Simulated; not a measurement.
Entries from a set of simulations; values are calculated unless marked as measured.

```xyz
5
Lattice="2.411 -4.962 0.000 2.411 4.962 0.000 0.000 0.000 5.454" Properties=species:S:1:pos:R:3 pbc="T T T" subject="TlS3Br: relaxing a made-up structure" method="DFT, PBEsol, plane-wave PAW, files of the set soft_1, scalar-relativistic, no spin, cell and ions relaxed at zero pressure; PAW set soft_1" program="unnamed code" settings="cutoff 420 eV, 6×6×6 k-mesh, Fermi-Dirac occupations, smearing width 0.05 eV, PAW set soft 1" cost="1 run, 36 s in all on 4 threads of Arm Neoverse V1, shared host (the runs of this entry)" notes="Spin-orbit coupling is left out, which can matter for elements this heavy." space_group_relaxed="Cmmm" conventional_cell="a = 4.822, b = 9.924, c = 5.454 Å; α = 90.0°, β = 90.0°, γ = 90.0°" volume_per_atom="26.10 Å³ (guess 20.99)"
Tl    0.000    0.000    0.000
Br    2.411    0.000    2.727
S     1.206   -2.481    0.000
S     1.206    2.481    0.000
S     0.000    0.000    2.727
```

[Logs are printed without paths, hosts, clocks, repeated set-up lines and the standing remarks that a program may print on its own settings, such as how far it seeks lower states.]

[Hosts, paths, dates, database ids (printed as entryN), source tags and the programs' standing remarks are cut or masked in the printed files.]
